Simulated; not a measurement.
## Simulated STM of Pd(110)-(3x1)-Li, hollow site

Aim: Tersoff-Hamann images and vacuum spectra of Pd(110)-(3x1)-Li, hollow site.

Method: plane-wave DFT, PBEsol, built-in PAW, in the first sound run; inputs show where later runs differ.

## (1) Starting point

The cell holds 16 atoms: 15 Pd and 1 Li. Its edges and angles: a = 3.890 Å, b = 8.252 Å, c = 23.820 Å, α = 90.0°, β = 90.0°, γ = 90.0°. Vacuum lies along c.

As a file:

```cif
data_structure
_symmetry_space_group_name_H-M 'P 1'
_symmetry_Int_Tables_number 1
_cell_length_a 3.8900
_cell_length_b 8.2519
_cell_length_c 23.8202
_cell_angle_alpha 90.000
_cell_angle_beta 90.000
_cell_angle_gamma 90.000
_cell_volume 764.63
loop_
_atom_site_label
_atom_site_type_symbol
_atom_site_fract_x
_atom_site_fract_y
_atom_site_fract_z
_atom_site_occupancy
Pd1 Pd 0.00000 0.00000 0.35684 1
Pd2 Pd 0.00000 0.33333 0.35684 1
Pd3 Pd 0.00000 0.66667 0.35684 1
Pd4 Pd 0.50000 0.16667 0.41458 1
Pd5 Pd 0.50000 0.50000 0.41458 1
Pd6 Pd 0.50000 0.83333 0.41458 1
Pd7 Pd 0.00000 0.00000 0.47232 1
Pd8 Pd 0.00000 0.33333 0.47232 1
Pd9 Pd 0.00000 0.66667 0.47232 1
Pd10 Pd 0.50000 0.16667 0.53005 1
Pd11 Pd 0.50000 0.50000 0.53005 1
Pd12 Pd 0.50000 0.83333 0.53005 1
Pd13 Pd 0.00000 0.00000 0.58779 1
Pd14 Pd 0.00000 0.33333 0.58779 1
Pd15 Pd 0.00000 0.66667 0.58779 1
Li16 Li 0.50000 0.16667 0.64316 1
```

## (2) Relaxation

The structure is relaxed first, because levels and dipoles at a surface follow the positions of the outer atoms.

input.yaml reads:

```yaml
crystal:
  lattice:
    - [3.89, 0.0, 0.0]
    - [0.0, 8.2519361364, 0.0]
    - [0.0, 0.0, 23.8201988287]
  atoms:
    - { symbol: Pd, position: [0.0, 0.0, 0.3568400105] }
    - { symbol: Pd, position: [0.0, 0.33333333, 0.3568400105] }
    - { symbol: Pd, position: [0.0, 0.66666667, 0.3568400105] }
    - { symbol: Pd, position: [0.5, 0.16666667, 0.4145776767] }
    - { symbol: Pd, position: [0.5, 0.5, 0.4145776767] }
    - { symbol: Pd, position: [0.5, 0.83333333, 0.4145776767] }
    - { symbol: Pd, position: [0.0, 0.0, 0.4723153429] }
    - { symbol: Pd, position: [0.0, 0.33333333, 0.4723153429] }
    - { symbol: Pd, position: [0.0, 0.66666667, 0.4723153429] }
    - { symbol: Pd, position: [0.5, 0.16666667, 0.5300530092] }
    - { symbol: Pd, position: [0.5, 0.5, 0.5300530092] }
    - { symbol: Pd, position: [0.5, 0.83333333, 0.5300530092] }
    - { symbol: Pd, position: [0.0, 0.0, 0.5877906754] }
    - { symbol: Pd, position: [0.0, 0.33333333, 0.5877906754] }
    - { symbol: Pd, position: [0.0, 0.66666667, 0.5877906754] }
    - { symbol: Li, position: [0.5, 0.1666666667, 0.6431599895] }
kpoints:
  mp_grid: { grid: [7, 4, 1] }
hamiltonian:
  xc: pbesol
scf:
  occupations: { method: fermi_dirac, width: 0.1 }
  convergence: { dr2_threshold: 1.0e-08 }
efield:
  axis: 3
  dipole_correction: true
  ramp_position: 0.97
  ramp_width: 0.06
relax:
  f_tol: 0.015
  max_steps: 90
  constraints: [{ sites: [0, 1, 2, 3, 4, 5] }]
output:
  write_potential: true
  write_density: true
  volumetric_format: npy
```

Run with:

```bash
$ dft run input.yaml --threads 4 --pin off --max-ram 6144MiB --backend cpu --events-out ev --progress --plain --runs-dir out
```

Numbers of over 12 decimals in the logs are rounded to 6 here.

What it wrote:

```text
Engine: dft, aarch64-unknown-linux-gnu
Pseudopotentials: kind: paw
Pseudopotential: Pd, paw, valence charge 18, recommended cutoff 420 eV (normal), Pd.paw
Pseudopotential: Li, paw, valence charge 3, recommended cutoff 420 eV (normal), Li.paw
Functional definition: PBEsol
  exchange = pbesol_x
  correlation = pbesol_c
Crystal: 16 atoms, lattice volume = 764.629 Å³
Basis set: ecut = 420 eV, 15005 PW (Γ), exchange–correlation on 54×120×320 points (8 copies of the dense FFT grid, shifted against one another)
Bands: 164, of which v1, the nominal top of the filled ones, is band 137 counted from 1 (136 counted from 0)
Symmetry: 4 space group operations
Space group: Pmm2 (ITA 25), of the structure as read, at distance tolerance 9.1e-5 Å
k-points: 12 of 28
Non-local potential: Pd, projectors of the file, l = 0: 2, l = 1: 2, l = 2: 2, l = 3: 1
Non-local potential: Li, projectors of the file, l = 0: 3, l = 1: 2, l = 2: 1
PAW form: soft (Blöchl's): semilocal exchange-correlation on the pseudo side does not see the compensation charge
PAW frozen core: Pd, regenerated for the run's functional, and the local potential with it (the file was generated under x = pbe(κ = 0.804, μ = 0.219515), c = pbe(β = 0.066725))
PAW one-centre angular grid: Pd, 590 points (default); XC on 64 Gauss nodes
PAW one-centre angular grid: Li, 110 points (default); XC on 64 Gauss nodes
Initial density: superposition of atomic densities (neutral atoms: chi_scale 0, normalization atom), corrected by the library's trained network
Initial wavefunctions: pseudopotential atomic-orbital guess
Functional: x = pbesol(κ = 0.804, μ = 0.123457), c = pbesol(β = 0.046)
SCF iter   1: F=—  HF=-103796.695859 eV  |F-HF|=—  |Δ(HF+E_count)|=         —  Δρ=1.02e-2  dr2=2.64e0  ethr=1.77e-3  p=0.197 e·Å  D=4.65e-2 V/Å  ΔV_dip=-1.11 eV  dr2_dipole=4.00e-3  V_vac-E_F(+/−)=3.45/4.56 eV  ⟨swp⟩=7.3  Hψ=8141  notcnv=0  defer=83
efield: sawtooth ramp at fractional position 0.9700 (set: `efield.ramp_position`, or a place that a band, a saddle search or an elastic batch's reference lends), width 0.0600; the density the first Hamiltonian is built on has a dipole p = 0.197 e·Å; the dipole correction subtracts the counter field D = 4.65e-2 V/Å, which shifts the + side's vacuum level by -1.11 eV against the − side's; the planar-averaged density in the ramp window peaks in size at 2.3e-6 e/Å³
preconditioner: auto → LDOS  [metal: Δε(μ)=0.003 eV  Ē_g=6.013 eV  σ=0.100 eV  W_gap=0.01  n_scr=168 (ndim 8)  ℏωp=16.5 eV  f_vac=0.634  D(μ)=31.13/eV (n_scr^D=252)  β→1.0]
SCF iter   2: F=—  HF=-103796.628149 eV  |F-HF|=—  |Δ(HF+E_count)|=   6.77e-2  Δρ=8.91e-3  dr2=6.96e-1  ethr=9.65e-4  p=0.220 e·Å  D=5.22e-2 V/Å  ΔV_dip=-1.24 eV  dr2_dipole=9.80e-4  V_vac-E_F(+/−)=3.56/4.81 eV  ⟨swp⟩=2.7  Hψ=3290  notcnv=0  defer=130
SCF iter   3: F=—  HF=-103796.527729 eV  |F-HF|=—  |Δ(HF+E_count)|=   1.00e-1  Δρ=3.44e-3  dr2=2.87e-1  ethr=2.55e-4  p=0.221 e·Å  D=5.23e-2 V/Å  ΔV_dip=-1.25 eV  dr2_dipole=2.06e-4  V_vac-E_F(+/−)=3.53/4.77 eV  ⟨swp⟩=2.0  Hψ=2871  notcnv=0  defer=130
SCF iter   4: F=—  HF=-103796.526093 eV  |F-HF|=—  |Δ(HF+E_count)|=   1.64e-3  Δρ=1.69e-3  dr2=1.12e-1  ethr=1.05e-4  p=0.224 e·Å  D=5.30e-2 V/Å  ΔV_dip=-1.26 eV  dr2_dipole=1.86e-5  V_vac-E_F(+/−)=3.53/4.79 eV  ⟨swp⟩=1.9  Hψ=1902  notcnv=0  defer=130
SCF iter   5: F=—  HF=-103796.520649 eV  |F-HF|=—  |Δ(HF+E_count)|=   5.44e-3  Δρ=7.18e-4  dr2=9.15e-3  ethr=4.11e-5  p=0.229 e·Å  D=5.42e-2 V/Å  ΔV_dip=-1.29 eV  dr2_dipole=2.88e-5  V_vac-E_F(+/−)=3.55/4.84 eV  ⟨swp⟩=1.5  Hψ=1914  notcnv=0  defer=130
SCF iter   6: F=—  HF=-103796.520993 eV  |F-HF|=—  |Δ(HF+E_count)|=   3.44e-4  Δρ=2.45e-4  dr2=9.08e-4  ethr=3.35e-6  p=0.230 e·Å  D=5.43e-2 V/Å  ΔV_dip=-1.29 eV  dr2_dipole=8.91e-6  V_vac-E_F(+/−)=3.55/4.85 eV  ⟨swp⟩=2.0  Hψ=2734  notcnv=0  defer=130
SCF iter   7: F=—  HF=-103796.520997 eV  |F-HF|=—  |Δ(HF+E_count)|=   3.70e-6  Δρ=1.39e-4  dr2=2.80e-4  ethr=3.33e-7  p=0.229 e·Å  D=5.43e-2 V/Å  ΔV_dip=-1.29 eV  dr2_dipole=3.85e-6  V_vac-E_F(+/−)=3.55/4.85 eV  ⟨swp⟩=2.1  Hψ=2495  notcnv=0  defer=130
SCF iter   8: F=—  HF=-103796.520988 eV  |F-HF|=—  |Δ(HF+E_count)|=   9.11e-6  Δρ=7.50e-5  dr2=7.73e-5  ethr=1.02e-7  p=0.229 e·Å  D=5.42e-2 V/Å  ΔV_dip=-1.29 eV  dr2_dipole=2.02e-7  V_vac-E_F(+/−)=3.55/4.84 eV  ⟨swp⟩=1.8  Hψ=2235  notcnv=0  defer=129
SCF iter   9: F=—  HF=-103796.521061 eV  |F-HF|=—  |Δ(HF+E_count)|=   7.27e-5  Δρ=1.86e-5  dr2=4.91e-6  ethr=2.83e-8  p=0.229 e·Å  D=5.42e-2 V/Å  ΔV_dip=-1.29 eV  dr2_dipole=2.77e-7  V_vac-E_F(+/−)=3.55/4.84 eV  ⟨swp⟩=1.8  Hψ=2214  notcnv=0  defer=129
SCF iter  10: F=—  HF=-103796.520417 eV  |F-HF|=—  |Δ(HF+E_count)|=   6.43e-4  Δρ=5.60e-6  dr2=6.75e-7  ethr=1.80e-9  p=0.229 e·Å  D=5.42e-2 V/Å  ΔV_dip=-1.29 eV  dr2_dipole=9.37e-8  V_vac-E_F(+/−)=3.55/4.84 eV  ⟨swp⟩=2.0  Hψ=2723  notcnv=0  defer=129
SCF iter  11: F=—  HF=-103796.520418 eV  |F-HF|=—  |Δ(HF+E_count)|=   2.58e-7  Δρ=2.36e-6  dr2=1.05e-7  ethr=2.47e-10  p=0.229 e·Å  D=5.42e-2 V/Å  ΔV_dip=-1.29 eV  dr2_dipole=8.28e-9  V_vac-E_F(+/−)=3.55/4.84 eV  ⟨swp⟩=2.1  Hψ=2707  notcnv=0  defer=129
SCF iter  12: F=—  HF=-103796.520418 eV  |F-HF|=—  |Δ(HF+E_count)|=   2.79e-8  Δρ=1.17e-6  dr2=1.74e-8  ethr=3.83e-11  p=0.229 e·Å  D=5.42e-2 V/Å  ΔV_dip=-1.29 eV  dr2_dipole=7.03e-10  V_vac-E_F(+/−)=3.55/4.85 eV  ⟨swp⟩=2.0  Hψ=2856  notcnv=0  defer=129
SCF iter  13: F=-103796.520418 eV  HF=-103796.520418 eV  |F-HF|=3.53e-8  |Δ(HF+E_count)|=   2.95e-8  Δρ=4.81e-7  dr2=3.25e-9  ethr=3.66e-12  p=0.229 e·Å  D=5.42e-2 V/Å  ΔV_dip=-1.29 eV  dr2_dipole=1.29e-10  V_vac-E_F(+/−)=3.55/4.85 eV  ⟨swp⟩=8.9  Hψ=11922  notcnv=0
SCF 1 converged in 13 iterations: F = -103796.520418 eV  dr2 = 3.25e-9
  greatest PAW one-centre occupation: 1.000 electrons in one spin orbital (limit 2), on the Li atom at site 15 (counted from 0), in its partial waves of l = 0
relax step   1: F+E_penalty+E_count = -103796.52041783 eV  Δ(F+E_penalty+E_count) = +0.000e0 eV  max|allowed force component| = 6.089e-1 eV/Å  Δτ_max = 0.0000 Å  (13 SCF iters, accepted)
Initial density: handed on by an earlier stage of this run
Initial wavefunctions: those handed on with the density
iter 1 solved again at ethr=5.93e-4 eV; its pass at ethr=3.10e-3 eV (dr2=1.62e0 eV) is discarded
SCF iter   1: F=—  HF=-103796.745784 eV  |F-HF|=—  |Δ(HF+E_count)|=         —  Δρ=9.51e-3  dr2=1.56e0  ethr=5.93e-4  p=0.229 e·Å  D=5.42e-2 V/Å  ΔV_dip=-1.29 eV  dr2_dipole=1.76e-1  V_vac-E_F(+/−)=3.52/4.81 eV  ⟨swp⟩=1.1  Hψ=6848  notcnv=0  defer=140
[...]
SCF iter   1: F=—  HF=-103796.649494 eV  |F-HF|=—  |Δ(HF+E_count)|=         —  Δρ=1.77e-4  dr2=9.35e-4  ethr=2.61e-6  p=0.213 e·Å  D=5.04e-2 V/Å  ΔV_dip=-1.20 eV  dr2_dipole=2.19e-4  V_vac-E_F(+/−)=3.61/4.81 eV  ⟨swp⟩=2.2  Hψ=3361  notcnv=0  defer=139
efield: sawtooth ramp at fractional position 0.9700 (set: `efield.ramp_position`, or a place that a band, a saddle search or an elastic batch's reference lends), width 0.0600; the density the first Hamiltonian is built on has a dipole p = 0.213 e·Å; the dipole correction subtracts the counter field D = 5.04e-2 V/Å, which shifts the + side's vacuum level by -1.20 eV against the − side's; the planar-averaged density in the ramp window peaks in size at 6.0e-6 e/Å³
preconditioner: auto → LDOS  [metal: Δε(μ)=0.005 eV  Ē_g=6.252 eV  σ=0.100 eV  W_gap=0.01  n_scr=168 (ndim 8)  ℏωp=16.5 eV  f_vac=0.639  D(μ)=31.21/eV (n_scr^D=252)  β→1.0]
SCF iter   2: F=—  HF=-103796.649464 eV  |F-HF|=—  |Δ(HF+E_count)|=   3.02e-5  Δρ=8.71e-5  dr2=9.58e-5  ethr=3.43e-7  p=0.214 e·Å  D=5.07e-2 V/Å  ΔV_dip=-1.21 eV  dr2_dipole=8.51e-6  V_vac-E_F(+/−)=3.61/4.81 eV  ⟨swp⟩=2.1  Hψ=2963  notcnv=0  defer=139
SCF iter   3: F=—  HF=-103796.649560 eV  |F-HF|=—  |Δ(HF+E_count)|=   9.65e-5  Δρ=6.63e-5  dr2=8.23e-5  ethr=3.51e-8  p=0.214 e·Å  D=5.08e-2 V/Å  ΔV_dip=-1.21 eV  dr2_dipole=3.59e-6  V_vac-E_F(+/−)=3.61/4.81 eV  ⟨swp⟩=2.3  Hψ=3335  notcnv=0  defer=139
SCF iter   4: F=—  HF=-103796.649533 eV  |F-HF|=—  |Δ(HF+E_count)|=   2.71e-5  Δρ=2.12e-5  dr2=6.36e-6  ethr=3.01e-8  p=0.215 e·Å  D=5.08e-2 V/Å  ΔV_dip=-1.21 eV  dr2_dipole=1.44e-7  V_vac-E_F(+/−)=3.61/4.81 eV  ⟨swp⟩=2.0  Hψ=2762  notcnv=0  defer=139
SCF iter   5: F=—  HF=-103796.648831 eV  |F-HF|=—  |Δ(HF+E_count)|=   7.02e-4  Δρ=1.03e-5  dr2=1.70e-6  ethr=2.33e-9  p=0.215 e·Å  D=5.08e-2 V/Å  ΔV_dip=-1.21 eV  dr2_dipole=3.41e-9  V_vac-E_F(+/−)=3.61/4.81 eV  ⟨swp⟩=2.8  Hψ=2876  notcnv=0  defer=139
SCF iter   6: F=—  HF=-103796.648833 eV  |F-HF|=—  |Δ(HF+E_count)|=   1.33e-6  Δρ=3.89e-6  dr2=3.77e-7  ethr=6.24e-10  p=0.215 e·Å  D=5.08e-2 V/Å  ΔV_dip=-1.21 eV  dr2_dipole=3.16e-8  V_vac-E_F(+/−)=3.60/4.81 eV  ⟨swp⟩=1.6  Hψ=1972  notcnv=0  defer=139
SCF iter   7: F=—  HF=-103796.648833 eV  |F-HF|=—  |Δ(HF+E_count)|=   1.66e-7  Δρ=2.05e-6  dr2=7.55e-8  ethr=1.38e-10  p=0.215 e·Å  D=5.08e-2 V/Å  ΔV_dip=-1.21 eV  dr2_dipole=2.17e-9  V_vac-E_F(+/−)=3.60/4.81 eV  ⟨swp⟩=1.4  Hψ=1870  notcnv=0  defer=139
SCF iter   8: F=-103796.648833 eV  HF=-103796.648833 eV  |F-HF|=1.81e-8  |Δ(HF+E_count)|=   9.34e-8  Δρ=6.52e-7  dr2=6.84e-9  ethr=3.66e-12  p=0.215 e·Å  D=5.08e-2 V/Å  ΔV_dip=-1.21 eV  dr2_dipole=2.69e-12  V_vac-E_F(+/−)=3.60/4.81 eV  ⟨swp⟩=7.9  Hψ=13038  notcnv=0
SCF 4 converged in 8 iterations: F = -103796.648833 eV  dr2 = 6.84e-9
relax step   4: F+E_penalty+E_count = -103796.64883296 eV  Δ(F+E_penalty+E_count) = -1.268e-4 eV  max|allowed force component| = 2.314e-3 eV/Å  Δτ_max = 0.0055 Å  (8 SCF iters, accepted)
NSCF: frozen V_eff on 12 k-points
the band table was solved once a step of the walk had ended and its energy, with any forces and stress, was formed, with the checks that follow a solve (9705 applications of the Hamiltonian). They found nothing against the state; the energy, forces and stress were not computed again (output.eigenvalues in the input reference)
WARN: The output density's exchange-correlation potential varies sharply where the density is thin. Do not read a vacuum level from v_tot or v_xc, or from such a field of the output density. On a cell that repeats whose density bears no net charge and no dipole along the vacuum's axis use v_es (v_loc + v_h of the components); under efield.dipole_correction with no amplitude use v_es + v_field, which holds any externa [...]
SCF converged after 8 iterations
Free energy (F): -103796.648833 eV
Harris-Foulkes:  -103796.648833 eV  (|F-HF|=1.81e-8)
Internal energy: -103795.662439 eV  (E = F + TS)
E sigma→0 (E₀):  -103796.155636 eV
Entropy (-TS):   -0.986394 eV (-61.650 meV/atom)
Fermi energy:    2.798623 eV
Dipole field:    D = 0.050791 V/Å  (p = 0.214623 e·Å, saw-weighted, corrected)
Work function:   Φ+ = 3.6049 eV   Φ− = 4.8148 eV
Levels:          The Fermi level and band energies are counted from a zero that moves with the ramp; work functions are not
--- Per-component energies (eV) ---
  E_band       = -6660.345395
  E_kinetic    = 7721.779481
  E_local      = -451115.228238  (includes V_loc(G=0)·N_el)
  E_nonlocal   = 3263.366950
  E_hartree    = 220795.333984
  E_xc         = -2514.091089
  E_vxc        = -3165.341468  (∫ρ·V_xc dr)
  E_paw        = -55297.574016  (= ΣΔE_a)
  E_vpaw       = -4964.493909  (= ΣTr[D̂ρ^β])
  E_aug_tail   = 0.003280  (compensation charges beyond the density's cutoff)
  E_efield     = 0.005450  (sawtooth field / dipole correction)
  E_vefield    = 8.909382  (∫n·V_field dr)
  E_ewald      = 173346.203898
  E_core_change = 4.537861  (= ΣΔE_core)
  E_smearing   = -0.986394  (= −TS)
  E_closure    = 0.000000  (closes the sum)
  Σ components = -103796.648833   (vs F -103796.648833, Δ=0.00e0)
--- Forces (eV/Å), atoms counted from 1 ---
  atom   1  Pd     0.00000000     0.00134769     0.56055086
  atom   2  Pd     0.00000000    -0.00134769     0.56055086
  atom   3  Pd     0.00000000     0.00000000     0.60378714
  atom   4  Pd    -0.00000000     0.00000000    -0.63193209
  atom   5  Pd    -0.00000000     0.01242936    -0.54819033
  atom   6  Pd    -0.00000000    -0.01242936    -0.54819033
  atom   7  Pd    -0.00000000    -0.00083855    -0.00018310
  atom   8  Pd     0.00000000     0.00083855    -0.00018310
  atom   9  Pd     0.00000000     0.00000000     0.00153606
  atom  10  Pd    -0.00000000     0.00000000    -0.00208046
  atom  11  Pd    -0.00000000     0.00102337     0.00231365
  atom  12  Pd     0.00000000    -0.00102337     0.00231365
  atom  13  Pd    -0.00000000     0.00229889     0.00093968
  atom  14  Pd     0.00000000    -0.00229889     0.00093968
  atom  15  Pd    -0.00000000     0.00000000    -0.00028911
  atom  16  Li    -0.00000000     0.00000000    -0.00189091
  max |Σ_I F_I| component: 7.85e-6 eV/Å
--- Band table (eV; the first three rows and the last of 12) ---
  k-point 0: bands = [... 133 lower, 2.6241, 2.6446, 2.6722, 2.6789, 2.8312, 2.8930, 2.9043, 2.9333, ... 23 higher]
  k-point 1: bands = [... 133 lower, 2.6577, 2.7829, 2.8034, 2.8249, 2.8751, 2.9308, 2.9924, 3.0258, ... 23 higher]
  k-point 2: bands = [... 133 lower, 2.6398, 2.7027, 2.8072, 2.8968, 2.9956, 3.0068, 3.0332, 3.1137, ... 23 higher]
  k-point 11: bands = [... 133 lower, 2.6993, 2.7059, 2.7639, 2.8656, 2.9192, 3.5136, 3.6825, 3.6900, ... 23 higher]
--- Relaxed structure (4 steps of the walk, 4 accepted, 0 SCFs on fresh bases) ---
  F+E_penalty+E_count = -103796.64883296 eV   max|allowed force component| = 2.314e-3 eV/Å
  atoms:
    - { symbol: Pd, position: [0.0, 1.666666665789407e-9, 0.356840] }
    - { symbol: Pd, position: [0.0, 0.333333, 0.356840] }
    - { symbol: Pd, position: [0.0, 0.666667, 0.356840] }
    - { symbol: Pd, position: [0.5, 0.166667, 0.414578] }
    - { symbol: Pd, position: [0.5, 0.500000, 0.414578] }
    - { symbol: Pd, position: [0.5, 0.833333, 0.414578] }
    - { symbol: Pd, position: [-1.7294255559201892e-18, -0.000405635, 0.470619] }
    - { symbol: Pd, position: [-1.72942555592019e-18, 0.333739, 0.470619] }
    - { symbol: Pd, position: [-1.742286351898591e-18, 0.666667, 0.470607] }
    - { symbol: Pd, position: [0.5, 0.166667, 0.530223] }
    - { symbol: Pd, position: [0.5, 0.500492, 0.531336] }
    - { symbol: Pd, position: [0.5, 0.832841, 0.531336] }
    - { symbol: Pd, position: [-4.4597906672009524e-18, -5.906034333202795e-5, 0.583417] }
    - { symbol: Pd, position: [-4.459790667200954e-18, 0.333392, 0.583417] }
    - { symbol: Pd, position: [-5.070711578378529e-18, 0.666667, 0.582818] }
    - { symbol: Li, position: [0.5, 0.166667, 0.636449] }
```

Wall time 4.1 min (4 threads of Arm Neoverse V1, shared host); peak memory 2.8 GiB.

Relaxation path:

```tsv
step	energy less that of the first step (eV)	largest force component (eV/Å)
1	0.0000	0.6089
2	-0.1210	0.1999
3	-0.1283	0.0267
4	-0.1284	0.0023
```

The run keeps the 4 symmetry operations that it works with, so distortions that break them were not tested.

The atoms that moved most (Å):

```tsv
atom	dx	dy	dz	length
Li16	0.000	0.000	-0.160	0.160
Pd15	0.000	0.000	-0.118	0.118
Pd14	0.000	0.000	-0.104	0.104
Pd13	0.000	0.000	-0.104	0.104
Pd9	0.000	0.000	-0.041	0.041
Pd8	0.000	0.003	-0.040	0.041
Pd7	0.000	-0.003	-0.040	0.041
Pd11	0.000	0.004	0.031	0.031
```

Numbers from this step:

| Item | Value |
| --- | --- |
| energy at zero smearing | -103796.1556 eV |
| work function, upper face | 3.605 eV |
| work function, lower face | 4.815 eV |
| dipole along the normal | 0.2146 e·Å |
| step between the vacuum levels | -1.210 eV |

The relaxation took 4 steps and lowered the energy by 0.13 eV; the largest force on the free atoms ends at 0.0023 eV/Å.

The work function of the upper face is 3.60 eV.

[end of part 1 of 3]

[Logs are printed without paths, hosts, clocks, repeated set-up lines and the standing remarks that a program may print on its own settings, such as how far it seeks lower states.]

[Hosts, paths, dates, database ids (printed as entryN), source tags and the programs' standing remarks are cut or masked in the printed files.]
